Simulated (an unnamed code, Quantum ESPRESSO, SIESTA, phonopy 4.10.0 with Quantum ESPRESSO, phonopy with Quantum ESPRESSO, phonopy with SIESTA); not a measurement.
## InSnH3 (Pm-3m): converging finite-displacement phonons

Which setting is enough for the force constants of InSnH3 (Pm-3m)?

Method: DFT LDA, plane waves, GBRV ultrasoft pseudopotentials (first level), in Quantum ESPRESSO 7.5.

The structure was built from a prototype and need not be the compound's stable phase.

## 1. The starting structure

It takes space group Pm-3m (No. 221, cubic). Conventional cell: a = 4.802 Å, b = 4.802 Å, c = 4.802 Å, α = 90.00°, β = 90.00°, γ = 90.00°. Nearest to In lie 12 H at 3.40 Å. Nearest to Sn lie 6 H at 2.40 Å. H has 2 Sn at 2.40 Å nearest. Farther neighbours are not listed.

## 2. A probe with smearing

A cheap run with smearing and empty bands tells whether the crystal has a gap, which sets the smearing width and the k meshes later on.

This step: DFT LDA, scalar-relativistic, plane waves, PAW; PAW set soft_1 (unnamed code).

File input.yaml:

```yaml
crystal:
  lattice:
    - [4.802, 0.0, 0.0]
    - [0.0, 4.802, 0.0]
    - [0.0, 0.0, 4.802]
  atoms:
    - { symbol: In, position: [0.0, 0.0, 0.0] }
    - { symbol: Sn, position: [0.5, 0.5, 0.5] }
    - { symbol: H, position: [0.5, 0.5, 0.0] }
    - { symbol: H, position: [0.5, 0.0, 0.5] }
    - { symbol: H, position: [0.0, 0.5, 0.5] }
kpoints:
  mp_grid: { grid: [4, 4, 4] }
hamiltonian:
  xc: lda
  pseudopotentials: { kind: paw, paw: { folder: soft_1 }, xc_functional: pbe }
scf:
  occupations: { method: gaussian, width: 0.1 }
output:
  forces: true
  stress: true
  eigenvalues: true
```

Started as:

```bash
$ dft run input.yaml --threads 4 --pin off --max-ram 9216MiB --backend cpu --events-out ev --progress --plain --runs-dir out
```

Numbers of over 12 decimals in the logs are rounded to 6 here.

The program printed:

```text
Engine: dft, x86_64-unknown-linux-gnu
Pseudopotentials: kind: paw
Pseudopotential: In, paw, valence charge 13, recommended cutoff 420 eV (normal), soft_1/In.paw
Pseudopotential: Sn, paw, valence charge 14, recommended cutoff 420 eV (normal), soft_1/Sn.paw
Pseudopotential: H, paw, valence charge 1, recommended cutoff 420 eV (normal), soft_1/H.paw
Functional definition: SPW92
  exchange = slater_x
  correlation = pw_c
Crystal: 5 atoms, lattice volume = 110.730 Å³
Basis set: ecut = 420 eV, 2109 PW (Γ)
Bands: 20, of which v1, the nominal top of the filled ones, is band 15 counted from 1 (14 counted from 0)
Symmetry: 48 space group operations
Space group: Pm-3m (ITA 221), of the structure as read, at distance tolerance 4.8e-5 Å
k-points: 10 of 64
Non-local potential: In, projectors of the file, l = 0: 2, l = 1: 2, l = 2: 2, l = 3: 1
Non-local potential: Sn, projectors of the file, l = 0: 2, l = 1: 2, l = 2: 2, l = 3: 1
[...]
--- Forces (eV/Å), atoms counted from 1 ---
  atom   1  In     0.00000000     0.00000000     0.00000000
  atom   2  Sn     0.00000000    -0.00000000     0.00000000
  atom   3  H     -0.00000000    -0.00000000    -0.00000000
  atom   4  H      0.00000000    -0.00000000     0.00000000
  atom   5  H      0.00000000     0.00000000    -0.00000000
  max |Σ_I F_I| component: 1.01e-29 eV/Å
--- Stress (GPa, compression-positive) ---
       -7.318647      -0.000000      -0.000000
        0.000000      -7.318647       0.000000
        0.000000       0.000000      -7.318647
  P = ⅓ Tr σ = -7.3186 GPa (-73.186 kbar)
--- Band table (eV; the first three rows and the last of 10) ---
  k-point 0: bands = [... 11 lower, -0.6999, 1.9052, 1.9052, 3.3480, 3.3480, 3.3480, 5.7054, 7.2636, ... 1 higher]
  k-point 1: bands = [... 11 lower, -1.2778, 0.9905, 1.9690, 3.6873, 3.6873, 4.1974, 5.5156, 6.5579, ... 1 higher]
  k-point 2: bands = [... 11 lower, -2.1762, 1.1162, 2.0367, 3.1444, 4.2710, 4.2710, 5.6233, 5.6233, ... 1 higher]
  k-point 9: bands = [... 11 lower, -0.6762, -0.1406, -0.1406, -0.1406, 3.6044, 3.6044, 3.6044, 9.7314, ... 1 higher]
[key lines of the parts left out:]
SCF converged after 7 iterations
Free energy (F): -11379.948675 eV
Fermi energy:    3.623137 eV
```

Wall time 1.5 s (4 threads of Intel Xeon at 2.50GHz (Skylake/Cascade Lake), shared host); peak memory 0.37 GiB; 3.7 s of CPU time.

Numbers from this step:

| Quantity | Value |
| --- | --- |
| pressure | -7.319 GPa |
| volume per atom | 22.15 Å³ |
| gap on the k-mesh | 0 eV |

No gap opens on this mesh, so smearing is kept; the start stands at -7.3 GPa.

## 3. Relaxing the cell, Quantum ESPRESSO LDA

A level has its own equilibrium cell, which is sought here; levels that aren't relaxed below take the first one's cell. Plane waves with GBRV ultrasoft potentials: the basis doesn't move with the atoms and converges with the cutoff.

This step: DFT LDA, plane waves, GBRV ultrasoft pseudopotentials (Quantum ESPRESSO 7.5).

File relax.py:

```python
import os
import numpy as np
from ase.io import read, write
from ase.calculators.espresso import Espresso, EspressoProfile
from ase.constraints import FixSymmetry
from ase.optimize import BFGS
from ase.filters import FrechetCellFilter

def calculator(label):
    return Espresso(profile=EspressoProfile(command='mpirun -n 4 pw.x -nk 4', pseudo_dir=os.path.abspath('pseudo')), directory=label,
                    pseudopotentials={'In': 'In.upf', 'Sn': 'Sn.upf', 'H': 'H.upf'}, kpts=(8, 8, 8),
                    input_data=dict(ecutwfc=54.0, ecutrho=324.0, occupations='smearing', smearing='fd', degauss=0.00735, conv_thr=1e-10,
                                    mixing_beta=0.7, electron_maxstep=200, tprnfor=True, tstress=True, disk_io='none'))

atoms = read('POSCAR')
atoms.set_constraint(FixSymmetry(atoms, symprec=1e-3))
atoms.calc = calculator('relax')
opt = BFGS(FrechetCellFilter(atoms), trajectory='relax.traj')
if not opt.run(fmax=0.002, steps=80):
    raise RuntimeError('relaxation not converged')
print('cell', atoms.cell.cellpar().round(4), 'volume per atom', round(atoms.get_volume() / len(atoms), 4))
```

File POSCAR:

```
In Sn H 
 1.0000000000000000
     4.8019999999999996    0.0000000000000000    0.0000000000000000
     0.0000000000000000    4.8019999999999996    0.0000000000000000
     0.0000000000000000    0.0000000000000000    4.8019999999999996
 In  Sn  H  
   1   1   3
Direct
  0.0000000000000000  0.0000000000000000  0.0000000000000000
  0.5000000000000000  0.5000000000000000  0.5000000000000000
  0.5000000000000000  0.5000000000000000  0.0000000000000000
  0.5000000000000000  0.0000000000000000  0.5000000000000000
  0.0000000000000000  0.5000000000000000  0.5000000000000000
```

Started as:

```bash
$ python relax.py
```

The program printed:

```text
[clock times left out]
Step          Energy          fmax
BFGS:    0    -4016.419767        1.105475
BFGS:    1    -4016.469577        1.094466
BFGS:    2    -4017.048925        0.931171
BFGS:    3    -4017.509903        0.701783
BFGS:    4    -4017.814050        0.402758
BFGS:    5    -4017.907482        0.005546
BFGS:    6    -4017.907986        0.000836
cell [ 4.0813  4.0813  4.0813 90.     90.     90.    ] volume per atom 13.5965
```

The steps of the relaxation:

```tsv
step	energy less that of the first step (eV)	volume (Å³)
1	0.0000	110.73
2	-0.0498	109.69
3	-0.6292	97.28
4	-1.0901	86.28
5	-1.3943	76.53
6	-1.4877	67.87
7	-1.4882	67.98
```

```tsv
cell as run	before	after	change
a (Å)	4.802	4.081	-15.0 %
b (Å)	4.802	4.081	-15.0 %
c (Å)	4.802	4.081	-15.0 %
volume (Å³/atom)	22.15	13.60	-38.6 %
```

The relaxed structure:

```
In Sn H
1.0
     4.08131    0.00000    0.00000
     0.00000    4.08131    0.00000
     0.00000    0.00000    4.08131
In Sn H
1 1 3
Direct
  0.00000 0.00000 0.00000
  0.50000 0.50000 0.50000
  0.50000 0.50000 0.00000
  0.50000 0.00000 0.50000
  0.00000 0.50000 0.50000
```

Worked out from the results:

- volume per atom: 13.60 Å³

The cutoff is raised for this step, since the stress converges more slowly than the forces and a low one would shrink the cell.

## 4. Forces on displaced atoms, Quantum ESPRESSO LDA (own cell)

At the zone centre all cells move alike, so single atoms of the unit cell are moved, by 0.02 Å along the few directions that symmetry leaves unlike. A plane-wave run of another program serves as the yardstick of the series.

File forces.py:

```python
import os
import numpy as np
from ase.io import read, write
from ase.calculators.espresso import Espresso, EspressoProfile
from glob import glob

def calculator(label):
    return Espresso(profile=EspressoProfile(command='mpirun -n 4 pw.x -nk 4', pseudo_dir=os.path.abspath('pseudo')), directory=label,
                    pseudopotentials={'In': 'In.upf', 'Sn': 'Sn.upf', 'H': 'H.upf'}, kpts=(8, 8, 8),
                    input_data=dict(ecutwfc=40.0, ecutrho=240.0, occupations='smearing', smearing='fd', degauss=0.00735, conv_thr=1e-10,
                                    mixing_beta=0.7, electron_maxstep=200, tprnfor=True, tstress=False, disk_io='none'))

forces = []
for name in sorted(glob('POSCAR-*')):
    atoms = read(name, format='vasp')
    atoms.calc = calculator(name.replace('POSCAR', 'disp'))
    forces.append(atoms.get_forces())
    print(name, 'energy', round(atoms.get_potential_energy(), 6), 'eV  largest force', round(float(abs(forces[-1]).max()), 5), 'eV/A', flush=True)
np.save('forces.npy', np.array(forces))
```

File POSCAR:

```
In Sn H 
 1.0000000000000000
     4.0813071999999986    0.0000000000000000    0.0000000000000000
     0.0000000000000000    4.0813071999999986    0.0000000000000000
     0.0000000000000000    0.0000000000000000    4.0813071999999986
 In  Sn  H  
   1   1   3
Direct
  0.0000000000000000  0.0000000000000000  0.0000000000000000
  0.5000000000000000  0.5000000000000000  0.5000000000000000
  0.5000000000000000  0.5000000000000000  0.0000000000000000
  0.5000000000000000  0.0000000000000000  0.5000000000000000
  0.0000000000000000  0.5000000000000000  0.5000000000000000
```

File displace.py:

```python
import phonopy
from phonopy.interface.calculator import read_crystal_structure, write_supercells_with_displacements

cell, info = read_crystal_structure('POSCAR', interface_mode='vasp')
ph = phonopy.Phonopy(cell, supercell_matrix=[1, 1, 1], primitive_matrix='P')
ph.generate_displacements(distance=0.02)
write_supercells_with_displacements('vasp', ph.supercell, ph.supercells_with_displacements)
ph.save('phonopy_disp.yaml')
print(len(ph.supercells_with_displacements), 'displaced supercells of', len(ph.supercell), 'atoms')
```

Started as:

```bash
$ python displace.py
$ python forces.py
```

The program printed:

```text
POSCAR-001 energy -4017.732791 eV  largest force 0.0248 eV/A
POSCAR-002 energy -4017.732606 eV  largest force 0.04346 eV/A
POSCAR-003 energy -4017.732945 eV  largest force 0.00705 eV/A
```

The largest force components lie between 0.0070 and 0.043 eV/Å. The forces are taken at 40 Ry, well under the cutoff of the relaxation, so they carry a larger basis error.

## 5. Force constants by phonopy, Quantum ESPRESSO LDA (own cell)

Forces over shifts give the constants, symmetry fills in the rest, and the drift of the forces is removed so that the acoustic modes vanish at Γ.

File phonons.py:

```python
import numpy as np
import phonopy

ph = phonopy.load('phonopy_disp.yaml', produce_fc=False, is_nac=False)
f = np.load('forces.npy')
ph.forces = f - f.mean(axis=1, keepdims=True)
ph.produce_force_constants()
ph.symmetrize_force_constants()
ph.run_qpoints([[0, 0, 0]])
print('THz', np.round(ph.qpoints.frequencies[0], 3))
ph.set_irreps([0, 0, 0], degeneracy_tolerance=0.05)
ph.show_irreps()
```

Started as:

```bash
$ python phonons.py
```

The program printed:

```text
THz [-0.    -0.    -0.     2.021  2.021  2.021  7.013  7.013  7.013  8.864
  8.864  8.864 11.134 11.134 11.134]

-------------------------------
  Irreducible representations
-------------------------------
q-point: [0. 0. 0.]
Point group: m-3m
Point group at q-point: m-3m

Original rotation matrices:

     1         2         3         4         5         6
 --------  --------  --------  --------  --------  --------
  1  0  0  -1  0  0   0 -1  0   0  1  0  -1  0  0   1  0  0
  0  1  0   0 -1  0   1  0  0  -1  0  0   0 -1  0   0  1  0
  0  0  1   0  0 -1   0  0  1   0  0 -1   0  0  1   0  0 -1

     7         8         9        10        11        12
 --------  --------  --------  --------  --------  --------
  0  1  0   0 -1  0   1  0  0  -1  0  0   0 -1  0   0  1  0
 -1  0  0   1  0  0   0 -1  0   0  1  0  -1  0  0   1  0  0
  0  0  1   0  0 -1   0  0 -1   0  0  1   0  0 -1   0  0  1

    13        14        15        16        17        18
 --------  --------  --------  --------  --------  --------
 -1  0  0   1  0  0   0  1  0   0 -1  0   0  0  1   0  0 -1
  0  1  0   0 -1  0   1  0  0  -1  0  0   1  0  0  -1  0  0
  0  0 -1   0  0  1   0  0 -1   0  0  1   0  1  0   0 -1  0

    19        20        21        22        23        24
 --------  --------  --------  --------  --------  --------
  0  0  1   0  0 -1   0  0  1   0  0 -1   0  0  1   0  0 -1
  0 -1  0   0  1  0  -1  0  0   1  0  0   0  1  0   0 -1  0
  1  0  0  -1  0  0   0 -1  0   0  1  0  -1  0  0   1  0  0

    25        26        27        28        29        30
 --------  --------  --------  --------  --------  --------
  0  0 -1   0  0  1   0  0 -1   0  0  1   0  0 -1   0  0  1
  1  0  0  -1  0  0   0 -1  0   0  1  0  -1  0  0   1  0  0
  0 -1  0   0  1  0  -1  0  0   1  0  0   0  1  0   0 -1  0

    31        32        33        34        35        36
 --------  --------  --------  --------  --------  --------
  0  0 -1   0  0  1   0  1  0   0 -1  0   1  0  0  -1  0  0
[...]
37        38        39        40        41        42
 --------  --------  --------  --------  --------  --------
[...]
43        44        45        46        47        48
 --------  --------  --------  --------  --------  --------
[...]
Transformation matrix:

 1.000  0.000  0.000
 0.000  1.000  0.000
 0.000  0.000  1.000

Rotation matrices after transformation matrix:

     E         i        C4        S4       C4^2       sgh
 --------  --------  --------  --------  --------  --------
[...]
C4        S4       C4^2       sgh       C2        sgd
 --------  --------  --------  --------  --------  --------
[...]
C4^2       sgh       C2        sgd       C3        S6
 --------  --------  --------  --------  --------  --------
[...]
C2        sgd       C3        S6        C4        S4
 --------  --------  --------  --------  --------  --------
[...]
C3        S6        C2        sgd       C3        S6
 --------  --------  --------  --------  --------  --------
[...]
C4        S4        C3        S6        C4        S4
 --------  --------  --------  --------  --------  --------
[...]
0  1  0   0 -1  0   0  0  1   0  0 -1   0  0  1   0  0 -1
  1  0  0  -1  0  0   1  0  0  -1  0  0   0 -1  0   0  1  0

    C3        S6        C2        sgd       C3        S6
 --------  --------  --------  --------  --------  --------
  0 -1  0   0  1  0  -1  0  0   1  0  0   0 -1  0   0  1  0
  0  0  1   0  0 -1   0  0  1   0  0 -1   0  0 -1   0  0  1
 -1  0  0   1  0  0   0  1  0   0 -1  0   1  0  0  -1  0  0

    C2        sgd       C3        S6        C4        S4
 --------  --------  --------  --------  --------  --------
 -1  0  0   1  0  0   0  1  0   0 -1  0   1  0  0  -1  0  0
  0  0 -1   0  0  1   0  0 -1   0  0  1   0  0 -1   0  0  1
  0 -1  0   0  1  0  -1  0  0   1  0  0   0  1  0   0 -1  0

Character table:

  1 (  -0.000): T1u
    ( 3,   0.0) ( 3, 180.0) ( 1,   0.0) ( 1, 180.0) ( 1, 180.0) ( 1,   0.0)
    ( 1,   0.0) ( 1, 180.0) ( 1, 180.0) ( 1,   0.0) ( 1, 180.0) ( 1,   0.0)
    ( 1, 180.0) ( 1,   0.0) ( 1, 180.0) ( 1,   0.0) ( 0,   0.0) ( 0,   0.0)
    ( 1, 180.0) ( 1,   0.0) ( 0,   0.0) ( 0,   0.0) ( 1,   0.0) ( 1, 180.0)
    ( 0,   0.0) ( 0,   0.0) ( 1, 180.0) ( 1,   0.0) ( 0,   0.0) ( 0,   0.0)
    ( 1,   0.0) ( 1, 180.0) ( 0,   0.0) ( 0,   0.0) ( 1,   0.0) ( 1, 180.0)
    ( 0,   0.0) ( 0,   0.0) ( 1, 180.0) ( 1,   0.0) ( 0,   0.0) ( 0,   0.0)
    ( 1, 180.0) ( 1,   0.0) ( 0,   0.0) ( 0,   0.0) ( 1,   0.0) ( 1, 180.0)

  4 (   2.021): T1u
    ( 3,   0.0) ( 3, 180.0) ( 1,   0.0) ( 1, 180.0) ( 1, 180.0) ( 1,   0.0)
    ( 1,   0.0) ( 1, 180.0) ( 1, 180.0) ( 1,   0.0) ( 1, 180.0) ( 1,   0.0)
    ( 1, 180.0) ( 1,   0.0) ( 1, 180.0) ( 1,   0.0) ( 0,   0.0) ( 0,   0.0)
    ( 1, 180.0) ( 1,   0.0) ( 0,   0.0) ( 0,   0.0) ( 1,   0.0) ( 1, 180.0)
    ( 0,   0.0) ( 0,   0.0) ( 1, 180.0) ( 1,   0.0) ( 0,   0.0) ( 0,   0.0)
    ( 1,   0.0) ( 1, 180.0) ( 0,   0.0) ( 0,   0.0) ( 1,   0.0) ( 1, 180.0)
    ( 0,   0.0) ( 0,   0.0) ( 1, 180.0) ( 1,   0.0) ( 0,   0.0) ( 0,   0.0)
    ( 1, 180.0) ( 1,   0.0) ( 0,   0.0) ( 0,   0.0) ( 1,   0.0) ( 1, 180.0)

  7 (   7.013): T1u
[...]
10 (   8.864): T2u
[...]
13 (  11.134): T1u
    ( 3,   0.0) ( 3, 180.0) ( 1,   0.0) ( 1, 180.0) ( 1, 180.0) ( 1,   0.0)
    ( 1,   0.0) ( 1, 180.0) ( 1, 180.0) ( 1,   0.0) ( 1, 180.0) ( 1,   0.0)
    ( 1, 180.0) ( 1,   0.0) ( 1, 180.0) ( 1,   0.0) ( 0,   0.0) ( 0,   0.0)
    ( 1, 180.0) ( 1,   0.0) ( 0,   0.0) ( 0,   0.0) ( 1,   0.0) ( 1, 180.0)
    ( 0,   0.0) ( 0,   0.0) ( 1, 180.0) ( 1,   0.0) ( 0,   0.0) ( 0,   0.0)
    ( 1,   0.0) ( 1, 180.0) ( 0,   0.0) ( 0,   0.0) ( 1,   0.0) ( 1, 180.0)
    ( 0,   0.0) ( 0,   0.0) ( 1, 180.0) ( 1,   0.0) ( 0,   0.0) ( 0,   0.0)
    ( 1, 180.0) ( 1,   0.0) ( 0,   0.0) ( 0,   0.0) ( 1,   0.0) ( 1, 180.0)
```

Worked out from the results:

| Property | Result |
| --- | --- |
| highest optical zone-centre mode (no LO-TO term) | 371.4 cm⁻¹ |
| lowest optical zone-centre mode | 67.41 cm⁻¹ |

No LO-TO term; unit eigenvectors of the mass-weighted matrix. Modes at Γ, with each element's share of the kinetic energy:

```tsv
mode	frequency (cm⁻¹)	symmetry	In %	Sn %	H %
1	0.0	T1u	49	50	1
2	0.0	T1u	49	50	1
3	0.0	T1u	49	50	1
4	67.4	T1u	51	45	4
5	67.4	T1u	51	45	4
6	67.4	T1u	51	45	4
7	233.9	T1u	0	4	96
8	233.9	T1u	0	4	96
9	233.9	T1u	0	4	96
10	295.7	T2u	0	0	100
11	295.7	T2u	0	0	100
12	295.7	T2u	0	0	100
13	371.4	T1u	0	1	99
14	371.4	T1u	0	1	99
15	371.4	T1u	0	1	99
```

Displacements in mode 6 (67.4 cm⁻¹), the largest set to 1:
```
In1  0.10  0.40  0.54
Sn2 -0.09 -0.37 -0.50
H3  -0.18 -0.75 -0.61
H4  -0.18 -0.46 -1.00
H5  -0.11 -0.75 -1.00
```

Displacements in mode 11 (295.7 cm⁻¹), the largest set to 1:
```
In1  0.00  0.00  0.00
Sn2  0.00  0.00  0.00
H3   0.00 -0.30  0.00
H4   0.00  0.00 -1.00
H5   0.00  0.30  1.00
```

The lowest optical mode at Γ lies at 67 cm⁻¹.

## 6. Forces on displaced atoms, shift 0.02 Å

A small shift can drown in the noise of the forces and a large one picks up anharmonic terms, so the shift is scanned. Strictly confined atomic orbitals (DZP) keep the basis small; forces then carry an error of the basis and a ripple from the real-space grid.

This step: DFT LDA, numerical atomic orbitals (DZP), PseudoDojo norm-conserving pseudopotentials converted to PSML (SIESTA 5.4.2).

File forces.py:

```python
import os
import numpy as np
from ase.io import read, write
from ase.units import Rydberg
from ase.calculators.siesta import Siesta
from ase.calculators.siesta.parameters import Species
from glob import glob

def calculator(label):
    return Siesta(label='siesta', directory=label, command='mpirun -n 4 siesta < PREFIX.fdf > PREFIX.out', xc='PW92', basis_set='DZP',
                  energy_shift=0.02 * Rydberg, mesh_cutoff=800 * Rydberg, spin='non-polarized', pseudo_path=os.path.abspath('pseudo'), symlink_pseudos=True,
                  species=[Species(symbol=e, basis_set='DZP', pseudopotential=e + '.psml') for e in ['In', 'Sn', 'H']],
                  fdf_arguments={'kgrid.MonkhorstPack': ['10 0 0 0.0', '0 10 0 0.0', '0 0 10 0.0'], 'SCF.DM.Tolerance': 1e-6, 'MaxSCFIterations': 200, 'SCF.MustConverge': True,
                                 'ElectronicTemperature': '0.1 eV', 'SCF.Mixer.Weight': 0.2, 'SCF.Mixer.History': 8, 'Diag.ParallelOverK': True,
                                 'Grid.CellSampling': ['0.5 0.5 0.0', '0.5 0.0 0.5', '0.0 0.5 0.5']})

forces = []
for name in sorted(glob('POSCAR-*')):
    atoms = read(name, format='vasp')
    atoms.calc = calculator(name.replace('POSCAR', 'disp'))
    forces.append(atoms.get_forces())
    print(name, 'energy', round(atoms.get_potential_energy(), 6), 'eV  largest force', round(float(abs(forces[-1]).max()), 5), 'eV/A', flush=True)
np.save('forces.npy', np.array(forces))
```

POSCAR is that of step 4.

displace.py is that of step 4.

Started as:

```bash
$ python displace.py
$ python forces.py
```

The program printed:

```text
POSCAR-001 energy -3982.639329 eV  largest force 0.03485 eV/A
POSCAR-002 energy -3982.639118 eV  largest force 0.05135 eV/A
POSCAR-003 energy -3982.639564 eV  largest force 0.00482 eV/A
```

The largest force components lie between 0.0048 and 0.051 eV/Å; forces this small want a tight SCF.

(Continued in part 2 of 3.)

[Host names and launcher messages were left out of these logs when they were recorded.]

[Logs are printed without paths, hosts, clocks, repeated set-up lines and the standing remarks that a program may print on its own settings, such as how far it seeks lower states.]

[Hosts, paths, dates, database ids (printed as entryN), source tags and the programs' standing remarks are cut or masked in the printed files.]
